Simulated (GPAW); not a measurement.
**ScI3 monolayer in an electric field**

How does ScI3 monolayer screen a perpendicular field?

Program: GPAW 26.7.0. Level of theory: GPAW, PAW setups; layer in a repeated cell with vacuum, relaxation of atoms and in-plane cell, in the first sound run; inputs show where later runs differ. Results are calculated unless marked as measured.

## 1. The structure

The cell holds 8 atoms: 6 I and 2 Sc. Its edges and angles: a = 7.628 Å, b = 7.628 Å, c = 19.478 Å, α = 90.0°, β = 90.0°, γ = 120.0°. Vacuum lies along c.

## 2. Relaxation

The atoms are relaxed first, since the surface dipole, and with it the work function, follows the positions of the outer layers.

File run.py:

```python
import json
import numpy as np
from ase import Atoms
from ase.filters import FrechetCellFilter
from ase.optimize import BFGS
from gpaw import GPAW, PW

slab = Atoms(
    ['I', 'I', 'I', 'Sc', 'Sc', 'I', 'I', 'I'],
    positions=[
        [4.88160, 0.00000, 8.00000],
        [-2.44080, 4.22759, 8.00000],
        [1.37295, 2.37802, 8.00000],
        [-0.00000, 4.40374, 9.73907],
        [3.81375, 2.20187, 9.73907],
        [2.74590, 0.00000, 11.47814],
        [-1.37295, 2.37802, 11.47814],
        [2.44080, 4.22759, 11.47814]],
    cell=[[7.6275, 0.0, 0.0], [-3.81375, 6.60561, 0.0], [0.0, 0.0, 19.4781]],
    pbc=[True, True, True])

slab.calc = GPAW(mode=PW(600), xc='PBE', kpts={'size': (6, 6, 1), 'gamma': True},
                 occupations={'name': 'fermi-dirac', 'width': 0.05}, nbands='160%',
                 convergence={'density': 1e-05}, maxiter=200,
                 symmetry={'tolerance': 1e-3}, txt='slab.txt')
result = {}
# The in-plane cell is free; stress needs a cell that repeats along all three vectors
path = []
opt = BFGS(FrechetCellFilter(slab, mask=[1, 1, 0, 0, 0, 1]), maxstep=0.2)
opt.attach(lambda: path.append((slab.get_potential_energy(), slab.positions.tolist(), slab.get_forces().tolist())))
result['relaxed'] = bool(opt.run(fmax=0.02, steps=45))
result['path'] = path
result['cell'] = slab.cell.tolist()
print('in-plane lattice', slab.cell.cellpar().round(4)[[0, 1, 5]])
energy = slab.get_potential_energy()
fermi = slab.calc.get_fermi_level()
v = slab.calc.get_electrostatic_potential().mean((0, 1)) - fermi
n = slab.calc.get_pseudo_density().mean((0, 1))
L = slab.cell[2, 2]
z = np.arange(len(v)) * L / len(v)
low, high = slab.positions[:, 2].min(), slab.positions[:, 2].max()
below, above = np.interp([low - 5.8, high + 5.8], z, v)
slopes = [np.interp(x, z, np.gradient(v, z)) for x in (low - 5.8, high + 5.8)]
eps = np.array([[slab.calc.get_eigenvalues(k, s) for k in range(len(slab.calc.get_ibz_k_points()))]
                for s in range(slab.calc.get_number_of_spins())]) - fermi
top, bottom = eps[eps < 0].max(), eps[eps > 0].min()
dipole = slab.get_dipole_moment()[2]
print(f'energy {energy:.4f} eV, Fermi level {fermi:.4f} eV, dipole {dipole:.5f} e A')
print(f'potential 5.8 A off the faces, from the Fermi level: lower {below:.4f} eV, upper {above:.4f} eV')
print(f'slope of the potential there: lower {slopes[0]:.5f}, upper {slopes[1]:.5f} eV/A')
print(f'nearest levels on the mesh: {top:.4f} and {bottom:.4f} eV')
print('magnetic moment', round(slab.get_magnetic_moment(), 3))
result.update(energy=energy, fermi=fermi, dipole=dipole, below=below, above=above, slopes=slopes, edges=[top, bottom],
              z=z.tolist(), v=v.tolist(), n=n.tolist(), positions=slab.positions.tolist(),
              forces=slab.get_forces(apply_constraint=False).tolist(), moments=slab.get_magnetic_moments().tolist())
json.dump(result, open('result.json', 'w'))
```

Command:

```sh
$ OMP_NUM_THREADS=1 OPENBLAS_NUM_THREADS=1 python run.py
```

Output:

```text
Step          Energy          fmax
BFGS:    0      -28.226013        0.695014
BFGS:    1      -28.265834        0.653762
BFGS:    2      -28.476527        0.165630
BFGS:    3      -28.483397        0.148733
BFGS:    4      -28.484276        0.139855
BFGS:    5      -28.495962        0.101370
BFGS:    6      -28.503374        0.092517
BFGS:    7      -28.507899        0.052301
BFGS:    8      -28.508644        0.041053
BFGS:    9      -28.508883        0.040025
BFGS:   10      -28.509302        0.040535
BFGS:   11      -28.510258        0.043733
BFGS:   12      -28.511942        0.052601
BFGS:   13      -28.513761        0.046762
BFGS:   14      -28.514787        0.020410
BFGS:   15      -28.514976        0.002577
in-plane lattice [  7.3486   7.3486 120.    ]
energy -28.5150 eV, Fermi level -2.3927 eV, dipole 0.00190 e A
potential 5.8 A off the faces, from the Fermi level: lower 5.2890 eV, upper 5.2878 eV
slope of the potential there: lower 0.00024, upper 0.00032 eV/A
nearest levels on the mesh: -1.0493 and 1.2076 eV
magnetic moment 0.0
```

Run time: 53 min. Hardware: 1 thread of Arm Neoverse V2, shared host; peak memory 1.2 GiB.

Numbers from this step:

* dipole along the normal: 0.001903 e·Å
* levels nearest the Fermi level on the mesh: -1.049, 1.208 eV from the Fermi level

Electrostatic potential energy of an electron (without an applied field's), less the Fermi level, planar mean against z:

z (Å), electrostatic potential energy of an electron (without an applied field's), less the Fermi level, planar mean (eV) and a bar from the least value:
```
      0.0        5.3 ##############################
      0.5        5.3 ##############################
      1.0        5.3 ##############################
      1.5        5.3 ##############################
      2.0        5.3 ##############################
      2.5        5.3 ##############################
      3.0        5.3 ##############################
      3.5        5.3 ##############################
      4.0        5.3 ##############################
      4.5        5.3 ##############################
      5.0        5.3 ##############################
      5.5        5.3 ##############################
      6.0        5.2 ##############################
      6.5        4.8 #############################
      7.0        3.1 ##########################
      7.5       -3.3 ################
      8.0      -13.2 
      8.5       -6.9 ##########
      9.0       -1.0 ####################
      9.5       -3.0 #################
     10.0       -2.9 #################
     10.5       -1.1 ####################
     11.0       -7.3 ##########
     11.5      -13.0 
     12.0       -2.8 #################
     12.5        3.2 ###########################
     13.0        4.8 #############################
     13.5        5.2 ##############################
     14.0        5.3 ##############################
     14.5        5.3 ##############################
     15.0        5.3 ##############################
     15.5        5.3 ##############################
     16.0        5.3 ##############################
     16.5        5.3 ##############################
     17.0        5.3 ##############################
     17.5        5.3 ##############################
     18.0        5.3 ##############################
     18.5        5.3 ##############################
     19.0        5.3 ##############################
```

The pseudo valence density, planar mean oscillates, so the rows of the table below give means over windows of 1 Å about each position, cut where the curve ends. Its maxima inside the range that stand out by 2 % of the span (Å: e/Å³): 7.7: 0.242, 8.5: 0.272, 9.7: 0.505, 11.0: 0.272, 11.8: 0.242. Its minima: 8.0: 0.126, 9.0: 0.208, 10.4: 0.208, 11.5: 0.126.

The pseudo valence density, planar mean by z; means over each step:

```csv
z (Å),"pseudo valence density, planar mean (e/Å³)"
4,2.0e-5
5,4.1e-4
6,0.00826
7,0.113
8,0.194
9,0.261
10,0.358
11,0.215
12,0.185
13,0.0323
14,0.00173
15,8.6e-5
16,4.2e-6
```

The relaxation lowered the energy of the cell by 0.289 eV (energies extrapolated to zero smearing; the optimiser's log prints free energies). The largest force left on a free atom is 0.0025 eV/Å.

## 3. Plane waves, PBE

The work function is the vacuum plateau of the electrostatic potential less the Fermi level; a dipole layer lets the two faces have plateaus of their own.

This step: GPAW, PAW setups; slab in vacuum (GPAW 26.7.0).

The cell differs from the one that the last finished run ended in (c 19.478 → 19.363 Å).

File run.py:

```python
import json
import numpy as np
from ase import Atoms
from gpaw import GPAW, PW

slab = Atoms(
    ['I', 'I', 'I', 'Sc', 'Sc', 'I', 'I', 'I'],
    positions=[
        [4.71916, -0.00000, 8.00000],
        [-2.35958, 4.08691, 8.00000],
        [1.31474, 2.27719, 8.00000],
        [-0.00000, 4.24274, 9.68137],
        [3.67432, 2.12137, 9.68137],
        [2.62948, 0.00000, 11.36274],
        [-1.31474, 2.27719, 11.36274],
        [2.35958, 4.08691, 11.36274]],
    cell=[[7.34864, -0.0, 0.0], [-3.67432, 6.36411, 0.0], [0.0, 0.0, 19.3627]],
    pbc=[True, True, False])

slab.calc = GPAW(mode=PW(400), xc='PBE', kpts={'size': (6, 6, 1), 'gamma': True},
                 occupations={'name': 'fermi-dirac', 'width': 0.05}, nbands='160%',
                 convergence={'density': 1e-05}, maxiter=200,
                 poissonsolver={'dipolelayer': 'xy'},
                 symmetry={'tolerance': 1e-3}, txt='slab.txt')
result = {}
energy = slab.get_potential_energy()
fermi = slab.calc.get_fermi_level()
v = slab.calc.get_electrostatic_potential().mean((0, 1)) - fermi
n = slab.calc.get_pseudo_density().mean((0, 1))
L = slab.cell[2, 2]
z = np.arange(len(v)) * L / len(v)
low, high = slab.positions[:, 2].min(), slab.positions[:, 2].max()
below, above = np.interp([low - 5.8, high + 5.8], z, v)
slopes = [np.interp(x, z, np.gradient(v, z)) for x in (low - 5.8, high + 5.8)]
eps = np.array([[slab.calc.get_eigenvalues(k, s) for k in range(len(slab.calc.get_ibz_k_points()))]
                for s in range(slab.calc.get_number_of_spins())]) - fermi
top, bottom = eps[eps < 0].max(), eps[eps > 0].min()
dipole = slab.get_dipole_moment()[2]
print(f'energy {energy:.4f} eV, Fermi level {fermi:.4f} eV, dipole {dipole:.5f} e A')
print(f'potential 5.8 A off the faces, from the Fermi level: lower {below:.4f} eV, upper {above:.4f} eV')
print(f'slope of the potential there: lower {slopes[0]:.5f}, upper {slopes[1]:.5f} eV/A')
print(f'nearest levels on the mesh: {top:.4f} and {bottom:.4f} eV')
print('magnetic moment', round(slab.get_magnetic_moment(), 3))
result.update(energy=energy, fermi=fermi, dipole=dipole, below=below, above=above, slopes=slopes, edges=[top, bottom],
              z=z.tolist(), v=v.tolist(), n=n.tolist(), positions=slab.positions.tolist(),
              forces=slab.get_forces(apply_constraint=False).tolist(), moments=slab.get_magnetic_moments().tolist())
json.dump(result, open('result.json', 'w'))
```

Output:

```text
energy -28.4979 eV, Fermi level -2.3384 eV, dipole 0.00190 e A
potential 5.8 A off the faces, from the Fermi level: lower 5.2541 eV, upper 5.2487 eV
slope of the potential there: lower -0.00004, upper 0.00004 eV/A
nearest levels on the mesh: -1.0861 and 1.1731 eV
magnetic moment 0.0
```

Wall time 1.9 min (1 thread); peak memory 0.46 GiB.

This step gave:

| Property | Result |
| --- | --- |
| dipole along the normal | 0.001900 e·Å |
| levels nearest the Fermi level on the mesh | -1.086, 1.173 eV from the Fermi level |
| upper work function | 5.249 eV |
| lower work function | 5.254 eV |
| upper ionisation energy | 6.335 eV |

The electrostatic potential energy of an electron (without an applied field's), less the Fermi level, planar mean by z:

```csv
z (Å),"electrostatic potential energy of an electron (without an applied field's), less the Fermi level, planar mean (eV)"
0,5.25
1,5.25
2,5.25
3,5.25
4,5.25
5,5.25
6,5.12
7,2.66
8,-13.3
9,-1.03
10,-2.52
11,-8.56
12,-1.83
13,4.85
14,5.23
15,5.25
16,5.25
17,5.25
18,5.25
19,5.25
```

The pseudo valence density, planar mean by z:

```csv
z (Å),"pseudo valence density, planar mean (e/Å³)"
0.00,-9.4e-7
0.65,9.5e-7
1.29,-9.6e-7
1.94,1.0e-6
2.58,-8.1e-7
3.23,2.8e-6
3.87,9.8e-6
4.52,7.8e-5
5.38,0.00102
6.02,0.00706
6.67,0.0471
7.31,0.213
7.96,0.124
8.61,0.268
9.25,0.272
9.90,0.417
10.54,0.226
11.19,0.171
11.83,0.248
12.48,0.0843
13.12,0.0135
13.77,0.00194
14.63,1.4e-4
15.28,2.2e-5
15.92,1.9e-6
16.57,1.5e-6
17.21,-9.4e-7
17.86,9.9e-7
18.50,-9.5e-7
19.15,9.5e-7
```

The layer is gapped, so the Fermi level lies somewhere inside the gap, set by smearing and numerics, and these work functions are no property of the material; the band edges below the vacuum level are. The potential is flat to 3.7e-5 eV/Å where it is read, so the vacuum is wide enough.

## 4. In a field

A uniform field along the normal polarises the slab; the atoms stay fixed, so this is the electronic response alone.

run.py: that of step 3 with these lines changed.

```diff
@@ -4,2 +4,3 @@
 from gpaw import GPAW, PW
+from gpaw.external import ConstantElectricField
 
@@ -23,2 +24,3 @@
                  poissonsolver={'dipolelayer': 'xy'},
+                 external=ConstantElectricField(-0.2, [0, 0, 1]),
                  symmetry={'tolerance': 1e-3}, txt='slab.txt')
```

Output:

```text
energy -28.5253 eV, Fermi level -2.3271 eV, dipole -0.27379 e A
potential 5.8 A off the faces, from the Fermi level: lower 4.7114 eV, upper 5.7707 eV
slope of the potential there: lower -0.00003, upper 0.00004 eV/A
nearest levels on the mesh: -1.0966 and 1.1604 eV
magnetic moment 0.0
```

Elapsed: 5.6 min, on 1 thread; peak memory 0.74 GiB.

This step gave:

* dipole along the normal: -0.2738 e·Å
* levels nearest the Fermi level on the mesh: -1.097, 1.160 eV from the Fermi level
* potential below the slab, the applied field's own ramp left out: 4.711 eV from the Fermi level
* potential above the slab, the applied field's own ramp left out: 5.771 eV from the Fermi level

Table of electrostatic potential energy of an electron (without an applied field's), less the Fermi level, planar mean by z:

```csv
z (Å),"electrostatic potential energy of an electron (without an applied field's), less the Fermi level, planar mean (eV)"
0,5.24
1,4.71
2,4.71
3,4.71
4,4.71
5,4.71
6,4.59
7,2.19
8,-13.6
9,-1.16
10,-2.48
11,-8.35
12,-1.44
13,5.35
14,5.75
15,5.77
16,5.77
17,5.77
18,5.77
19,5.72
```

Force by atom:

```csv
atom,x (eV/Å),y (eV/Å),z (eV/Å),size
I1,-0.019,0.000,0.035,0.039
I2,0.009,-0.016,0.035,0.039
I3,0.009,0.016,0.035,0.039
Sc4,0.000,0.000,-0.105,0.105
Sc5,0.000,0.000,-0.105,0.105
I6,-0.015,0.000,0.036,0.039
I7,0.008,-0.013,0.036,0.039
I8,0.007,0.013,0.036,0.039
```

The dipole is now -0.274 e Å, against 0.0019 in the run without a field.

## 5. In a field

run.py: that of step 4 with these lines changed.

```diff
@@ -24,3 +24,3 @@
                  poissonsolver={'dipolelayer': 'xy'},
-                 external=ConstantElectricField(-0.2, [0, 0, 1]),
+                 external=ConstantElectricField(-0.1, [0, 0, 1]),
                  symmetry={'tolerance': 1e-3}, txt='slab.txt')
```

Output:

```text
energy -28.5048 eV, Fermi level -2.3307 eV, dipole -0.13687 e A
potential 5.8 A off the faces, from the Fermi level: lower 4.9791 eV, upper 5.5087 eV
slope of the potential there: lower -0.00004, upper 0.00004 eV/A
nearest levels on the mesh: -1.0937 and 1.1650 eV
magnetic moment 0.0
```

Elapsed: 5.6 min, on 1 thread; peak memory 0.74 GiB.

This step gave:

```
dipole along the normal                                         : -0.1369 e·Å
levels nearest the Fermi level on the mesh                      : -1.094, 1.165 eV from the Fermi level
potential below the slab, the applied field's own ramp left out : 4.979 eV from the Fermi level
potential above the slab, the applied field's own ramp left out : 5.509 eV from the Fermi level
```

Electrostatic potential energy of an electron (without an applied field's), less the Fermi level, planar mean against z:

```csv
z (Å),"electrostatic potential energy of an electron (without an applied field's), less the Fermi level, planar mean (eV)"
0.0,5.24
0.5,4.98
1.0,4.98
1.5,4.98
2.0,4.98
2.5,4.98
3.0,4.98
3.5,4.98
4.0,4.98
4.5,4.98
5.0,4.97
5.5,4.95
6.0,4.85
6.5,4.40
7.0,2.42
7.5,-4.79
8.0,-13.5
8.5,-5.86
9.0,-1.10
9.5,-3.34
10.0,-2.50
10.5,-1.32
11.0,-8.46
11.5,-12.2
12.0,-1.63
12.5,3.73
13.0,5.10
13.5,5.42
14.0,5.49
14.5,5.50
15.0,5.51
15.5,5.51
16.0,5.51
16.5,5.51
17.0,5.51
17.5,5.51
18.0,5.51
18.5,5.51
19.0,5.48
```

Force by atom:

```csv
atom,x (eV/Å),y (eV/Å),z (eV/Å),size
I1,-0.0103,0.0000,0.0182,0.0209
I2,0.0051,-0.0089,0.0182,0.0209
I3,0.0052,0.0089,0.0182,0.0209
Sc4,0.0000,0.0000,-0.0525,0.0525
Sc5,0.0000,0.0000,-0.0525,0.0525
I6,-0.0064,0.0000,0.0168,0.0180
I7,0.0032,-0.0056,0.0168,0.0180
I8,0.0032,0.0056,0.0169,0.0180
```

The dipole is now -0.137 e Å, against 0.0019 in the run without a field.

## 6. In a field

run.py: that of step 5 with these lines changed.

```diff
@@ -24,3 +24,3 @@
                  poissonsolver={'dipolelayer': 'xy'},
-                 external=ConstantElectricField(-0.1, [0, 0, 1]),
+                 external=ConstantElectricField(-0.05, [0, 0, 1]),
                  symmetry={'tolerance': 1e-3}, txt='slab.txt')
```

Output:

```text
energy -28.4996 eV, Fermi level -2.3217 eV, dipole -0.06844 e A
potential 5.8 A off the faces, from the Fermi level: lower 5.1025 eV, upper 5.3672 eV
slope of the potential there: lower -0.00004, upper 0.00004 eV/A
nearest levels on the mesh: -1.1027 and 1.1564 eV
magnetic moment 0.0
```

Elapsed: 6 min, on 1 thread; peak memory 0.74 GiB.

Table of electrostatic potential energy of an electron (without an applied field's), less the Fermi level, planar mean by z:

z (Å), electrostatic potential energy of an electron (without an applied field's), less the Fermi level, planar mean (eV) and a bar from the least value:
```
        0        5.2 ##############################
        1        5.1 ##############################
        2        5.1 ##############################
        3        5.1 ##############################
        4        5.1 ##############################
        5        5.1 ##############################
        6        5.0 #############################
        7        2.5 #########################
        8      -13.4 
        9       -1.1 ####################
       10       -2.5 #################
       11       -8.5 ########
       12       -1.7 ###################
       13        5.0 #############################
       14        5.3 ##############################
       15        5.4 ##############################
       16        5.4 ##############################
       17        5.4 ##############################
       18        5.4 ##############################
       19        5.4 ##############################
```

## 7. Field on

run.py: that of step 6 with these lines changed.

```diff
@@ -24,3 +24,3 @@
                  poissonsolver={'dipolelayer': 'xy'},
-                 external=ConstantElectricField(-0.05, [0, 0, 1]),
+                 external=ConstantElectricField(0.05, [0, 0, 1]),
                  symmetry={'tolerance': 1e-3}, txt='slab.txt')
```

Output:

```text
energy -28.4996 eV, Fermi level -2.3218 eV, dipole 0.06844 e A
potential 5.8 A off the faces, from the Fermi level: lower 5.3673 eV, upper 5.1025 eV
slope of the potential there: lower -0.00004, upper 0.00004 eV/A
nearest levels on the mesh: -1.1026 and 1.1564 eV
magnetic moment 0.0
```

Elapsed: 6 min, on 1 thread; peak memory 0.74 GiB.

Electrostatic potential energy of an electron (without an applied field's), less the Fermi level, planar mean against z:

```csv
z (Å),"electrostatic potential energy of an electron (without an applied field's), less the Fermi level, planar mean (eV)"
0,5.23
1,5.37
2,5.37
3,5.37
4,5.37
5,5.36
6,5.23
7,2.75
8,-13.3
9,-1.02
10,-2.55
11,-8.64
12,-1.95
13,4.71
14,5.08
15,5.10
16,5.10
17,5.10
18,5.10
19,5.12
```

## 8. Field on

run.py: that of step 7 with these lines changed.

```diff
@@ -24,3 +24,3 @@
                  poissonsolver={'dipolelayer': 'xy'},
-                 external=ConstantElectricField(0.05, [0, 0, 1]),
+                 external=ConstantElectricField(0.1, [0, 0, 1]),
                  symmetry={'tolerance': 1e-3}, txt='slab.txt')
```

Output:

```text
energy -28.5048 eV, Fermi level -2.3307 eV, dipole 0.13687 e A
potential 5.8 A off the faces, from the Fermi level: lower 5.5087 eV, upper 4.9791 eV
slope of the potential there: lower -0.00004, upper 0.00004 eV/A
nearest levels on the mesh: -1.0936 and 1.1651 eV
magnetic moment 0.0
```

Run time: 5.7 min. Hardware: 1 thread; peak memory 0.74 GiB.

The dipole is now 0.137 e Å, against 0.0019 in the run without a field.

[end of part 1 of 2]

[Logs are printed without paths, hosts, clocks, repeated set-up lines and the standing remarks that a program may print on its own settings, such as how far it seeks lower states.]

[Hosts, paths, dates, database ids (printed as entryN), source tags and the programs' standing remarks are cut or masked in the printed files.]
